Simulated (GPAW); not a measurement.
# Near-edge structure at the Al K edge of Al (Aluminum, Fm-3m)

Aim: the dependence of the Al K near-edge features of Al (Aluminum, Fm-3m) on volume.

Main program and level: GPAW 26.7.0; X-ray absorption from dipole matrix elements to empty bands, plane-wave PAW revPBE.

### Step 1. Set-up

Symmetry: Fm-3m, No. 225, cubic system. Conventional cell: a = 4.050 Å, b = 4.050 Å, c = 4.050 Å, α = 90.00°, β = 90.00°, γ = 90.00°. Nearest to Al lie 12 Al at 2.86 Å.

As a file:

```
Al
1.0
     0.00000    2.02481    2.02481
     2.02481    0.00000    2.02481
     2.02481    2.02481    0.00000
Al
1
Direct
  0.00000 0.00000 0.00000
```

### Step 2. The field without a hole

A plain self-consistent run shows whether there is a gap, which decides the set-up of the core-hole run.

File scf.py:

```python
import numpy as np
from ase import Atoms
from ase.parallel import parprint, paropen
from gpaw import GPAW, PW, FermiDirac, Mixer, MixerDif, setup_paths
from gpaw.test import gen
setup_paths.insert(0, '.')
gen('Al', name='nch1s', xcname='revPBE', corehole=(1, 0, 0), write_xml=True)
from gpaw.mpi import world
world.barrier()

atoms = Atoms('Al',
    cell=[[0, 2.024805, 2.024805],
     [2.024805, 0, 2.024805],
     [2.024805, 2.024805, 0]],
    scaled_positions=[[0, 0, 0]],
    pbc=True)
atoms.calc = calc = GPAW(legacy_gpaw=True, mode=PW(430), xc='revPBE', setups={0: 'nch1s'},
    kpts={'size': (10, 10, 10), 'gamma': True}, occupations=FermiDirac(0.05),
    charge=0, mixer=Mixer(0.1, 5, 50), maxiter=150,
    convergence={'density': 0.0001}, txt='scf.txt')
energy = atoms.get_potential_energy() + calc.get_reference_energy()
ef = calc.get_fermi_level()
out = dict(energy=energy, fermi=ef, forces=atoms.get_forces().tolist())
parprint(f'all-electron energy {energy:.4f} eV, Fermi level {ef:.4f} eV')
ev = np.array([[calc.get_eigenvalues(k, s) for k in range(len(calc.get_ibz_k_points()))] for s in range(calc.get_number_of_spins())])
out['homo'], out['lumo'], out['counts'] = ev[ev < ef].max(), ev[ev > ef].min(), sorted(set((ev < ef).sum((0, 2)).tolist()))
out['filled'] = (ev[:, 0] < ef).sum(1).tolist()
import json
with paropen('out.json', 'w') as f:
    json.dump(out, f)
```

Started as:

```bash
OMP_NUM_THREADS=1 mpirun -n 2 gpaw python scf.py
```

Numbers of over 12 decimals in the logs are rounded to 6 here.

The log of the run:

```text
Input parameters:
  convergence: {density: 0.0001}
  kpts: {gamma: True,
         size: (10, 10, 10)}
  maxiter: 150
  mixer: {backend: pulay,
          beta: 0.1,
          method: separate,
          nmaxold: 5,
          weight: 50}
  mode: {ecut: 430.0,
         name: pw}
  occupations: {fixmagmom: False,
                name: fermi-dirac,
                width: 0.05}
  setups: {0: nch1s}
  xc: revPBE

Initialize ...

[... PAW data sets ...]

Reference energy: -6605.765228  # eV

Spin-paired calculation

[... convergence settings ...]
Symmetries present (total): 48
  [... symmetry matrices ...]

1000 k-points: 10 x 10 x 10 Monkhorst-Pack grid + [1/20,1/20,1/20]
47 k-points in the irreducible part of the Brillouin zone
       k-points in crystal coordinates                weights
   0:     0.00000000    0.00000000    0.00000000          1/1000
   1:     0.10000000    0.10000000    0.00000000          6/1000
   2:     0.10000000    0.10000000    0.10000000          8/1000
   3:     0.20000000    0.10000000    0.10000000         12/1000
   4:     0.20000000    0.20000000    0.00000000          6/1000
   5:     0.20000000    0.20000000    0.10000000         24/1000
   6:     0.20000000    0.20000000    0.20000000          8/1000
   7:     0.30000000    0.20000000    0.10000000         24/1000
   8:     0.30000000    0.20000000    0.20000000         24/1000
   9:     0.30000000    0.30000000    0.00000000          6/1000
          ...
  46:     0.50000000    0.50000000    0.50000000          4/1000

Wave functions: Plane wave expansion
  Cutoff energy: 430.000 eV
  Number of coefficients (min, max): 327, 344
  Pulay-stress correction: 0.000000 eV/Ang^3 (de/decut=0.000000)
  Using FFTW library
  Wavefunction extrapolation:
    Improved wavefunction reuse through dual PAW basis

Occupation numbers: Fermi-Dirac:
  width: 0.0500  # eV

Eigensolver
   Davidson(niter=2)

Densities:
  Coarse grid: 14*14*14 grid
  Fine grid: 28*28*28 grid
  Total Charge: 0.000000

Density mixing:
  Method: separate
  Backend: pulay
  Linear mixing parameter: 0.1
  old densities: 5
  Width of damping distribution: 1.1
  Damping of long wavelength oscillations: 50

[... Hamiltonian set-up ...]
Number of atoms: 1
Number of atomic orbitals: 4
Number of bands in calculation: 4
Number of valence electrons: 3
Bands to converge: occupied

... initialized

Initializing position-dependent things.

Density initialized from atomic densities
Creating initial wave functions:
  4 bands from LCAO basis set

       Al

Atomic positions and initial magnetic moments

Positions:
   0 Al     0.000000    0.000000    0.000000    ( 0.0000,  0.0000,  0.0000)

Unit cell:
           periodic     x           y           z      points  spacing
  1. axis:    yes    0.000000    2.024805    2.024805    14     0.1670
  2. axis:    yes    2.024805    0.000000    2.024805    14     0.1670
  3. axis:    yes    2.024805    2.024805    0.000000    14     0.1670

  Lengths:   2.863507   2.863507   2.863507
  Angles:   60.000000  60.000000  60.000000

Effective grid spacing dv^(1/3) = 0.1822

iter:   1    -3.496096
iter:   2    -3.497525   -2.63  -0.93
iter:   3    -3.499548   -2.73  -0.97
iter:   4    -3.498716   -4.56  -1.52
iter:   5    -3.498916c  -4.93  -2.14
iter:   6    -3.498900c  -5.75  -2.26
iter:   7    -3.498900c  -6.73  -3.05
iter:   8    -3.498901c  -6.67  -3.19
iter:   9    -3.498901c  -8.29c -4.78c

Converged after 9 iterations.

Dipole moment: (-0.000000, -0.000000, 0.000000) |e|*Ang

Energy contributions relative to reference atoms: (reference = -6605.765228)

Kinetic:         +3.390972
Potential:       -1.506739
External:        +0.000000
XC:              -5.372769
Entropy (-ST):   -0.007014
Local:           -0.006858
SIC:             +0.000000
--------------------------
Free energy:     -3.502408
Extrapolated:    -3.498901

Showing only first 2 kpts
 Kpt  Band  Eigenvalues  Occupancy
  0     0     -3.92186    2.00000
  0     1     21.30527    0.00000
  0     2     21.30527    0.00000

  1     0     -3.56097    2.00000
  1     1     17.66668    0.00000
  1     2     17.66668    0.00000

Fermi level: 7.30837

No gap
No difference between direct/indirect transitions

Forces in eV/Ang:
  0 Al   -0.00000   -0.00000    0.00000
Scalar-relativistic atomic revPBE calculation for Al (Aluminium, Z=13)
Core hole in 1s state (1s occupation: 2.0)
450 radial gridpoints.
|------------------------------------------------|
|------------------------------------------------|
[... the atom generator's iteration count ...]

Energy contributions:
-------------------------
Kinetic:     +243.178808
XC:           -18.520966
Potential:   -467.415239
-------------------------
Total:       -242.757397

state      eigenvalue         ekin         rmax
-----------------------------------------------
1s^2.0 :   -55.541492    79.688012        0.078
2s^2.0 :    -3.979028    10.797675        0.497
2p^6.0 :    -2.558490     9.906919        0.429
3s^2.0 :    -0.283807     1.067453        2.101
3p^1.0 :    -0.099166     0.631015        2.643
-----------------------------------------------
(units: Bohr and Hartree)

Generating PAW setup
Kinetic energy of the core from tauc = 240.861642
Cutoffs:
rc(s)=2.050
rc(p)=2.050
rc(d)=2.050
rc(vbar)=1.845
rc(comp)=2.050
rc(nct)=2.050

Kinetic energy of the core states: 240.412886
Charge: 0.0
Core electrons: 10.0
Valence electrons: 3.0
Pseudo-core charge: 0.377945
Shape function alpha=2.380
Pseudo-electron charge 3.467292
state    eigenvalue         norm
--------------------------------
3s(2) :    -0.283807     1.045296
*s    :     0.716193
3p(1) :    -0.099166     0.998755
*p    :     0.900834
*d    :     0.000000
--------------------------------

Diagonalizing with gridspacing h=0.050

state   all-electron     PAW
-------------------------------
3s:      -0.283807    -0.283887
3p:      -0.099166    -0.099220
*d:                    0.024080
*f:                    0.060314
-------------------------------
all-electron energy -6609.2641 eV, Fermi level 7.3084 eV
```

The job ended after 4.6 s (2 MPI ranks of Arm Neoverse V2, shared host; peak memory 0.15 GiB; 6.7 s of CPU time).

The mesh shows no gap, so the system is treated as a metal and the core electron is put at the Fermi level (neutral cell).

### Step 3. Supercell without a hole, the energy reference

The photon energy needs a difference of total energies, so the cell and mesh of the coming hole run are first run without a hole.

Changes to scf.py since step 2:

```diff
@@ -10,10 +10,17 @@
 
-atoms = Atoms('Al',
-    cell=[[0, 2.024805, 2.024805],
-     [2.024805, 0, 2.024805],
-     [2.024805, 2.024805, 0]],
-    scaled_positions=[[0, 0, 0]],
+atoms = Atoms('Al8',
+    cell=[[0, 4.04961, 4.04961],
+     [4.04961, 0, 4.04961],
+     [4.04961, 4.04961, 0]],
+    scaled_positions=[[0, 0, 0],
+     [0, 0, 0.5],
+     [0, 0.5, 0],
+     [0.5, 0, 0],
+     [0, 0.5, 0.5],
+     [0.5, 0, 0.5],
+     [0.5, 0.5, 0],
+     [0.5, 0.5, 0.5]],
     pbc=True)
 atoms.calc = calc = GPAW(legacy_gpaw=True, mode=PW(430), xc='revPBE', setups={0: 'nch1s'},
-    kpts={'size': (10, 10, 10), 'gamma': True}, occupations=FermiDirac(0.05),
+    kpts={'size': (5, 5, 5), 'gamma': True}, occupations=FermiDirac(0.1),
     charge=0, mixer=Mixer(0.1, 5, 50), maxiter=150,
```

The log of the run:

```text
Input parameters:
  convergence: {density: 0.0001}
  kpts: {gamma: True,
         size: (5, 5, 5)}
  maxiter: 150
  mixer: {backend: pulay,
          beta: 0.1,
          method: separate,
          nmaxold: 5,
          weight: 50}
  mode: {ecut: 430.0,
         name: pw}
  occupations: {fixmagmom: False,
                name: fermi-dirac,
                width: 0.1}
  setups: {0: nch1s}
  xc: revPBE

Initialize ...

[...]
--------------------------------
3s(2) :    -0.283807     1.045296
*s    :     0.716193
3p(1) :    -0.099166     0.998755
*p    :     0.900834
*d    :     0.000000
--------------------------------

Diagonalizing with gridspacing h=0.050

state   all-electron     PAW
-------------------------------
3s:      -0.283807    -0.283887
3p:      -0.099166    -0.099220
*d:                    0.024080
*f:                    0.060314
-------------------------------
all-electron energy -52874.1289 eV, Fermi level 7.2933 eV
[key lines of the parts left out:]
Converged after 9 iterations.
Dipole moment: (-0.000000, -0.000000, -0.000000) |e|*Ang
Free energy:    -28.090134
Fermi level: 7.29331
```

Run time: 6.6 s. Hardware: 2 MPI ranks; peak memory 0.21 GiB; 13 s of CPU time.

Reference energy: -52874.129 eV with the cores included.

(Part 1 of 3 ends here.)

[Banner, clock and machine lines of the logs are left out without a mark of their own.]

[Logs are printed without paths, hosts, clocks, repeated set-up lines and the standing remarks that a program may print on its own settings, such as how far it seeks lower states.]

[Hosts, paths, dates, database ids (printed as entryN), source tags and the programs' standing remarks are cut or masked in the printed files.]

[Lists of maxima count a maximum above −3 eV only where it reaches 4 % of the highest in the window and stands out from its surroundings by 2 % of it (1.5 % where it reaches 55 %); shoulders and weaker maxima are passed over, and of the rest the first, up to two pre-edge ones and the few strongest are named.]
